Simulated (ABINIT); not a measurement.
**WSe2 (P6_3/mmc): G0W0 on several meshes in ABINIT**

Aim: the GW shift of WSe2 (P6_3/mmc) against the k mesh.

Program: ABINIT 10.8.3. Level of theory: PBE and many-body steps on it, plane waves. Results are calculated unless marked as measured.

The database entry behind the starting cell differs from later determinations by our own check (a about 0.2 % long), so it need not match the best structure at ambient conditions.

### Step 1. Starting point

It takes space group P6_3/mmc (No. 194, hexagonal). The conventional cell has a = 3.290 Å, b = 3.290 Å, c = 12.970 Å, α = 90.00°, β = 90.00°, γ = 120.00°. W has 6 Se at 2.53 Å nearest. Nearest to Se lie 3 W at 2.53 Å. Farther neighbours and most contacts between anions are not listed.

The cell and positions come from the Crystallography Open Database and are kept as given unless a step says otherwise. Spin-orbit coupling is left out unless a step names it.

### Step 2. Empty states on the mesh, 3×3×1 mesh, 682 bands

This step: ABINIT 10.8.3; DFT, PBE, plane waves, norm-conserving pseudopotentials.

The sums over transitions need many empty states on a uniform mesh; this step solves for them.

Input file run.abi:

```
acell 3*1.0 Angstrom
rprim 
  3.290000000028 -0.000000000007 0.000000000000
  -1.645000000008 2.849223578479 0.000000000000
  0.000000000000 0.000000000000 12.970000000000
ntypat 2
znucl 74 34
natom 6
typat 1 1 2 2 2 2
xred 
  0.333333333333 0.666666666667 0.250000000000
  0.666666666667 0.333333333333 0.750000000000
  0.333333333333 0.666666666667 0.621000000000
  0.666666666667 0.333333333333 0.121000000000
  0.333333333333 0.666666666667 0.879000000000
  0.666666666667 0.333333333333 0.379000000000
pp_dirpath "pseudos"
pseudos "W.upf, Se.upf"
ecut 58
ngkpt 3 3 1
nshiftk 1
shiftk 0 0 0
kptopt 1
chksymbreak 0
iscf -2
irdden 1
istwfk *1
nband 682
nbdbuf 62
tolwfr 1e-09
nstep 60
prtvol 0
indata_prefix "in"
outdata_prefix "out"
tmpdata_prefix "tmp"
```

Run with:

```bash
$ OMP_NUM_THREADS=1 mpirun -n 3 abinit run.abi > log
```

Numbers of over 12 decimals in the logs are rounded to 6 here.

The program printed:

```text
.Version 10.8.3 of ABINIT. v10.8.2 released Aug 2026.

 Symmetries : space group P6_3/m m c (#194); Bravais hP (primitive hexag.)
[... echo of the input left out ...]
== DATASET  1 ==================================================================
-   mpi_nproc: 3, omp_nthreads: 1 (-1 if OMP is not activated)

--- !DatasetInfo
iteration_state: {dtset: 1, }
dimensions: {natom: 6, nkpt: 3, mband: 682, nsppol: 1, nspinor: 1, nspden: 1, mpw: 17365, }
cutoff_energies: {ecut:  58.0, pawecutdg:  -1.0, }
[...]
6.00637    6.01592    6.01605    6.02498    6.03289    6.03295    6.04156    6.04194
   6.04513    6.04536    6.06747    6.07974    6.08150    6.11108    6.11210    6.11721
   6.12189    6.12396
 prteigrs : prtvol=0 or 1, do not print more k-points.

== END DATASET(S) ==============================================================
================================================================================

 -outvars: echo values of variables after computation  --------
            nband         682
             nkpt           3
          spgroup         194
 [... the other variables as echoed above ...]

 Calculation completed.
```

Elapsed: 28 min, on 3 MPI ranks of Arm Neoverse V1, shared host; peak memory 1.4 GiB; 84 min of CPU time.

Numbers from this step:

- gap: 1.330 eV
- k of the valence top: 0, 0, 0
- k of the conduction bottom: 0.3333, 0.3333, 0
- least direct gap: 1.524 eV
- k points computed: 3
- lowest point of the top converged band, above the valence top: 145.9072 eV

On this mesh the gap is 1.330 eV.

The density comes from a self-consistent run that is not shown.

### Step 3. Screening, 3×3×1 mesh, 172 bands, screening to 68.6 eV

The RPA dielectric matrix is built and inverted for each q.

This step: RPA screening on PBE, plane waves, norm-conserving pseudopotentials.

run.abi: that of step 2 with these lines changed.

```diff
@@ -24,10 +24,11 @@
 chksymbreak 0
-iscf -2
-irdden 1
 istwfk *1
-nband 682
-nbdbuf 62
-tolwfr 1e-09
-nstep 60
-prtvol 0
+occopt 1
+irdwfk 1
+optdriver 3
+nband 172
+ecuteps 2.52
+inclvkb 2
+awtr 1
+symchi 1
 indata_prefix "in"
```

Run with:

```bash
$ OMP_NUM_THREADS=1 mpirun -n 4 abinit run.abi > log
```

The program printed:

```text
.Version 10.8.3 of ABINIT. v10.8.2 released Aug 2026.

 Symmetries : space group P6_3/m m c (#194); Bravais hP (primitive hexag.)
[... echo of the input left out ...]
== DATASET  1 ==================================================================
-   mpi_nproc: 4, omp_nthreads: 1 (-1 if OMP is not activated)

--- !DatasetInfo
iteration_state: {dtset: 1, }
dimensions: {natom: 6, nkpt: 3, mband: 172, nsppol: 1, nspinor: 1, nspden: 1, mpw: 17365, }
cutoff_energies: {ecut:  58.0, pawecutdg:  -1.0, }
electrons: {nelect:   1.24000000E+02, charge:   0.00000000E+00, occopt:   1.00000000E+00, tsmear:   1.00000000E-02, }

 SCREENING: Calculation of the susceptibility and dielectric matrices

 Based on a program developped by R.W. Godby, V. Olevano, G. Onida, and L. Reining.
 Incorporated in ABINIT by V. Olevano, G.-M. Rignanese, and M. Torrent.
.Using double precision arithmetic ; gwpc =  8

[... cell and pseudopotentials left out ...]
--------------------------------------------------------------------------------

 ==== K-mesh for the wavefunctions ====
 Number of points in the irreducible wedge :     3
[... list of points left out ...]
 Together with 24 symmetry operations and time-reversal symmetry
 yields     9 points in the full Brillouin Zone.

 ==== Q-mesh for the screening function ====
 Number of points in the irreducible wedge :     3
[... list of points left out ...]
 Together with 24 symmetry operations and time-reversal symmetry
 yields     9 points in the full Brillouin Zone.

 setmesh: FFT mesh size selected  =    24x   24x  108
          total number of points  =        62208

 vcoul_init : cutoff-mode = AUXILIARY_FUNCTION
 q-points for optical limit:   1
     1)      0.000010    0.000020    0.000030

- screening: taking advantage of time-reversal symmetry
- Maximum band index for partially occupied states nbvw = 62
- Remaining bands to be divided among processors   nbcw = 110
- Number of bands treated by each node ~27

 Number of electrons calculated from density =  124.0000; Expected =  124.0000
 average of density, n =  0.151134
 r_s =    1.1646
 omega_plasma =   37.5005 [eV]

 calculating chi0 at frequencies [eV] :
  1    0.000000E+00    0.000000E+00
  2    0.000000E+00    3.750049E+01

--------------------------------------------------------------------------------
  q-point number  1        q = ( 0.000000, 0.000000, 0.000000) [r.l.u.]
--------------------------------------------------------------------------------
[... chi0 elements left out ...]
 For q-point:  0.000010 0.000020 0.000030
  dielectric constant =  19.3348
  dielectric constant without local fields =  21.0118

  Average fulfillment of the sum rule on Im[epsilon] for q-point    1 :     40.80  [%]
[... wings left out ...]
  q-point number  2        q = ( 0.333333, 0.000000, 0.000000) [r.l.u.]
--------------------------------------------------------------------------------
[... chi0 elements left out ...]
  Average fulfillment of the sum rule on Im[epsilon] for q-point    2 :     38.91  [%]

 [... 1 further q-points ...]
```

Wall time 2.1 min (4 MPI ranks); peak memory 2.5 GiB.

Numbers from this step:

- ε∞ with local fields, on this mesh, along the program's q direction: 19.33
- the same without local fields: 21.01
- plasma frequency: 37.50 eV
- plane waves in the screening matrix: 149

Local fields lower ε∞ by 8 %. On a Γ-centred mesh this coarse the value itself is usually too large, while a short band sum pulls it down.

### Step 4. 3×3×1

The self-energy is evaluated for the states that the input lists, and the levels follow from it, in one-shot runs by the linearised quasiparticle equation.

This step: G0W0 on PBE, plane waves, norm-conserving pseudopotentials.

run.abi: that of step 3 with these lines changed.

```diff
@@ -27,8 +27,17 @@
 irdwfk 1
-optdriver 3
+optdriver 4
 nband 172
+gwcalctyp 0
+ecutsigx 58
+symsigma 1
+nkptgw 2
+kptgw 
+  0.0000000000 0.0000000000 0.0000000000
+  0.3333333333 0.3333333333 0.0000000000
+bdgw 
+  61 64
+  61 64
 ecuteps 2.52
-inclvkb 2
-awtr 1
-symchi 1
+irdscr 1
+ppmodel 1
 indata_prefix "in"
```

The program printed:

```text
.Version 10.8.3 of ABINIT. v10.8.2 released Aug 2026.

 Symmetries : space group P6_3/m m c (#194); Bravais hP (primitive hexag.)
[... echo of the input left out ...]
== DATASET  1 ==================================================================
-   mpi_nproc: 4, omp_nthreads: 1 (-1 if OMP is not activated)

--- !DatasetInfo
iteration_state: {dtset: 1, }
dimensions: {natom: 6, nkpt: 3, mband: 172, nsppol: 1, nspinor: 1, nspden: 1, mpw: 17365, }
cutoff_energies: {ecut:  58.0, pawecutdg:  -1.0, }
electrons: {nelect:   1.24000000E+02, charge:   0.00000000E+00, occopt:   1.00000000E+00, tsmear:   1.00000000E-02, }

 SIGMA: Calculation of the GW corrections

 Based on a program developped by R.W. Godby, V. Olevano, G. Onida, and L. Reining.
 Incorporated in ABINIT by V. Olevano, G.-M. Rignanese, and M. Torrent.
.Using double precision arithmetic ; gwpc =  8

[... cell and pseudopotentials left out ...]
--------------------------------------------------------------------------------

 ==== K-mesh for the wavefunctions ====
 Number of points in the irreducible wedge :     3
[... list of points left out ...]
 Together with 24 symmetry operations and time-reversal symmetry
 yields     9 points in the full Brillouin Zone.

 ==== Q-mesh for screening function ====
 Number of points in the irreducible wedge :     3
[... list of points left out ...]
 Together with 24 symmetry operations and time-reversal symmetry
 yields     9 points in the full Brillouin Zone.

 vcoul_init : cutoff-mode = AUXILIARY_FUNCTION
 q-points for optical limit:   1
     1)      0.000010    0.000020    0.000030
 setmesh: FFT mesh size selected  =    40x   40x  180
          total number of points  =       288000

 Number of electrons calculated from density =  124.0000; Expected =  124.0000
 average of density, n =  0.151134
 r_s =    1.1646
 omega_plasma =   37.5005 [eV]

 === KS Band Gaps ===
  >>>> For spin  1
   Minimum direct gap =   1.5238 [eV], located at k-point      :   0.3333  0.3333  0.0000
   Fundamental gap    =   1.3302 [eV], Top of valence bands at :   0.0000  0.0000  0.0000
                                       Bottom of conduction at :   0.3333  0.3333  0.0000
 SIGMA fundamental parameters:
 PLASMON POLE MODEL  1
 number of plane-waves for SigmaX                17365
 number of plane-waves for SigmaC and W            149
 number of plane-waves for wavefunctions         17365
 number of bands                                   172
 number of independent spin polarizations            1
 number of spinorial components                      1
 number of k-points in IBZ                           3
 number of q-points in IBZ                           3
 number of symmetry operations                      24
 number of k-points in BZ                            9
 number of q-points in BZ                            9
 number of frequencies for dSigma/dE                 9
 frequency step for dSigma/dE [eV]                0.25
 number of omega for Sigma on real axis              0
 max omega for Sigma on real axis  [eV]           0.00
 zcut for avoiding poles [eV]                     0.10

 EPSILON^-1 parameters (SCR file):
 dimension of the eps^-1 matrix on file            149
 dimension of the eps^-1 matrix used               149
 number of plane-waves for wavefunctions         17365
 number of bands                                   172
 number of q-points in IBZ                           3
 number of frequencies                               2
 number of real frequencies                          1
 number of imag frequencies                          1

 matrix elements of self-energy operator (all in [eV])

 Perturbative Calculation

--- !SelfEnergy_ee
iteration_state: {dtset: 1, }
kpoint     : [   0.000,    0.000,    0.000, ]
spin       : 1
KS_gap     :    2.641
QP_gap     :    3.082
Delta_QP_KS:    0.441
data: !SigmaeeData |
     Band     E0 <VxcDFT>   SigX SigC(E0)      Z dSigC/dE  Sig(E)    E-E0       E
       61   8.758 -14.826 -17.379   2.489   0.806  -0.240 -14.878  -0.052   8.706
       62   9.827 -16.046 -16.694   1.164   0.799  -0.252 -15.634   0.411  10.238
       63  12.468 -15.994 -11.310  -3.624   0.804  -0.244 -15.142   0.852  13.321
       64  12.468 -15.994 -11.310  -3.624   0.804  -0.244 -15.142   0.852  13.321

--- !SelfEnergy_ee
iteration_state: {dtset: 1, }
kpoint     : [   0.333,    0.333,    0.000, ]
spin       : 1
KS_gap     :    1.524
QP_gap     :    2.131
Delta_QP_KS:    0.607
data: !SigmaeeData |
     Band     E0 <VxcDFT>   SigX SigC(E0)      Z dSigC/dE  Sig(E)    E-E0       E
       61   9.388 -14.952 -16.073   1.433   0.798  -0.253 -14.702   0.250   9.637
       62   9.634 -15.594 -16.603   1.427   0.797  -0.254 -15.260   0.334   9.968
       63  11.158 -16.260 -11.196  -3.882   0.795  -0.257 -15.320   0.941  12.098
       64  11.158 -16.260 -11.196  -3.882   0.795  -0.257 -15.320   0.941  12.098

== END DATASET(S) ==============================================================
================================================================================

 -outvars: echo values of variables after computation  --------
           etotal      0.0000000000E+00
            nband         172
             nkpt           3
          spgroup         194
 [... the other variables as echoed above ...]

 Calculation completed.
```

The job ended after 12 s (4 MPI ranks; peak memory 1.9 GiB; 49 s of CPU time).

Numbers from this step:

- G0W0 gap on the points computed: 1.860 eV
- starting gap on the mesh: 1.330 eV
- k of the valence top: 0, 0, 0
- k of the conduction bottom: 0.3333, 0.3333, 0
- Z at the valence top: 0.799
- Z at the conduction bottom: 0.795
- least direct G0W0 gap on the computed points: 2.130 eV

The gap on the mesh goes from 1.33 eV to 1.86 eV, a correction of +0.53 eV.

### Step 5. Empty states on the mesh, 6×6×2 mesh, 188 bands

This step: DFT, PBE, plane waves, norm-conserving pseudopotentials.

run.abi: that of step 4 with these lines changed.

```diff
@@ -19,3 +19,3 @@
 ecut 58
-ngkpt 3 3 1
+ngkpt 6 6 2
 nshiftk 1
@@ -24,20 +24,10 @@
 chksymbreak 0
+iscf -2
+irdden 1
 istwfk *1
-occopt 1
-irdwfk 1
-optdriver 4
-nband 172
-gwcalctyp 0
-ecutsigx 58
-symsigma 1
-nkptgw 2
-kptgw 
-  0.0000000000 0.0000000000 0.0000000000
-  0.3333333333 0.3333333333 0.0000000000
-bdgw 
-  61 64
-  61 64
-ecuteps 2.52
-irdscr 1
-ppmodel 1
+nband 188
+nbdbuf 16
+tolwfr 1e-09
+nstep 60
+prtvol 0
 indata_prefix "in"
```

The program printed:

```text
.Version 10.8.3 of ABINIT. v10.8.2 released Aug 2026.

 Symmetries : space group P6_3/m m c (#194); Bravais hP (primitive hexag.)
[... echo of the input left out ...]
== DATASET  1 ==================================================================
-   mpi_nproc: 4, omp_nthreads: 1 (-1 if OMP is not activated)

--- !DatasetInfo
iteration_state: {dtset: 1, }
dimensions: {natom: 6, nkpt: 14, mband: 188, nsppol: 1, nspinor: 1, nspden: 1, mpw: 17365, }
cutoff_energies: {ecut:  58.0, pawecutdg:  -1.0, }
[...]
2.00544    2.00544    2.00722    2.00722    2.03998    2.09084    2.14343    2.14343
   2.17516    2.17564    2.17564    2.18537    2.18538    2.19063    2.22736    2.25220
   2.25574    2.26086    2.27064    2.27533
 prteigrs : prtvol=0 or 1, do not print more k-points.

== END DATASET(S) ==============================================================
================================================================================

 -outvars: echo values of variables after computation  --------
            nband         188
             nkpt          14
          spgroup         194
 [... the other variables as echoed above ...]

 Calculation completed.
```

The job ended after 11 min (4 MPI ranks; peak memory 1.2 GiB; 45 min of CPU time).

Numbers from this step:

- gap: 0.9782 eV
- k of the valence top: 0, 0, 0
- k of the conduction bottom: 0.1667, 0.1667, 0
- least direct gap: 1.524 eV
- k points computed: 14
- lowest point of the top converged band, above the valence top: 43.36 eV

On this mesh the gap is 0.978 eV.

### Step 6. Screening, 6×6×2 mesh, 172 bands, screening to 68.6 eV

This step: RPA screening on PBE, plane waves, norm-conserving pseudopotentials.

run.abi: that of step 5 with these lines changed.

```diff
@@ -24,10 +24,11 @@
 chksymbreak 0
-iscf -2
-irdden 1
 istwfk *1
-nband 188
-nbdbuf 16
-tolwfr 1e-09
-nstep 60
-prtvol 0
+occopt 1
+irdwfk 1
+optdriver 3
+nband 172
+ecuteps 2.52
+inclvkb 2
+awtr 1
+symchi 1
 indata_prefix "in"
```

The program printed:

```text
.Version 10.8.3 of ABINIT. v10.8.2 released Aug 2026.

 Symmetries : space group P6_3/m m c (#194); Bravais hP (primitive hexag.)
[... echo of the input left out ...]
== DATASET  1 ==================================================================
-   mpi_nproc: 4, omp_nthreads: 1 (-1 if OMP is not activated)

--- !DatasetInfo
iteration_state: {dtset: 1, }
dimensions: {natom: 6, nkpt: 14, mband: 172, nsppol: 1, nspinor: 1, nspden: 1, mpw: 17365, }
cutoff_energies: {ecut:  58.0, pawecutdg:  -1.0, }
electrons: {nelect:   1.24000000E+02, charge:   0.00000000E+00, occopt:   1.00000000E+00, tsmear:   1.00000000E-02, }

 SCREENING: Calculation of the susceptibility and dielectric matrices

 Based on a program developped by R.W. Godby, V. Olevano, G. Onida, and L. Reining.
 Incorporated in ABINIT by V. Olevano, G.-M. Rignanese, and M. Torrent.
.Using double precision arithmetic ; gwpc =  8

[... cell and pseudopotentials left out ...]
--------------------------------------------------------------------------------

 ==== K-mesh for the wavefunctions ====
 Number of points in the irreducible wedge :    14
[... list of points left out ...]
 Together with 24 symmetry operations and time-reversal symmetry
 yields    72 points in the full Brillouin Zone.

 ==== Q-mesh for the screening function ====
 Number of points in the irreducible wedge :    14
[... list of points left out ...]
 Together with 24 symmetry operations and time-reversal symmetry
 yields    72 points in the full Brillouin Zone.

 setmesh: FFT mesh size selected  =    24x   24x  108
          total number of points  =        62208

 vcoul_init : cutoff-mode = AUXILIARY_FUNCTION
 q-points for optical limit:   1
     1)      0.000010    0.000020    0.000030

- screening: taking advantage of time-reversal symmetry
- Maximum band index for partially occupied states nbvw = 62
- Remaining bands to be divided among processors   nbcw = 110
- Number of bands treated by each node ~27

 Number of electrons calculated from density =  124.0000; Expected =  124.0000
 average of density, n =  0.151134
 r_s =    1.1646
 omega_plasma =   37.5005 [eV]

 calculating chi0 at frequencies [eV] :
  1    0.000000E+00    0.000000E+00
  2    0.000000E+00    3.750049E+01

--------------------------------------------------------------------------------
  q-point number  1        q = ( 0.000000, 0.000000, 0.000000) [r.l.u.]
--------------------------------------------------------------------------------
[... chi0 elements left out ...]
 For q-point:  0.000010 0.000020 0.000030
  dielectric constant =  15.2616
  dielectric constant without local fields =  16.3759

  Average fulfillment of the sum rule on Im[epsilon] for q-point    1 :     40.86  [%]
[... wings left out ...]
  q-point number  2        q = ( 0.166667, 0.000000, 0.000000) [r.l.u.]
--------------------------------------------------------------------------------
[... chi0 elements left out ...]
  Average fulfillment of the sum rule on Im[epsilon] for q-point    2 :     42.18  [%]

 [... 12 further q-points ...]
```

Elapsed: 23 min, on 4 MPI ranks; peak memory 7.3 GiB; 1.6 h of CPU time.

This step gave:

- ε∞ with local fields, on this mesh, along the program's q direction: 15.26
- the same without local fields: 16.38
- plasma frequency: 37.50 eV
- plane waves in the screening matrix: 149

[end of part 1 of 2]

[Paths, hosts, dates, memory and timing lines, banners, echoed tables and standing remarks are left out of the program output.]

[Logs are printed without paths, hosts, clocks, repeated set-up lines and the standing remarks that a program may print on its own settings, such as how far it seeks lower states.]

[Runs of the session that timed out or met a known fault of the program may be left out.]

[Hosts, paths, dates, database ids (printed as entryN), source tags and the programs' standing remarks are cut or masked in the printed files.]

[G0W0 gaps are taken among the corrected bands and points alone; a level outside them can change the order at an edge.]

[Where the unnamed code stands beside ABINIT at settings called matched, ABINIT's density can come from a denser mesh and the files from another edition; pairs whose starting gaps differed by over 0.03 eV were left out, so agreement reads better than it is.]
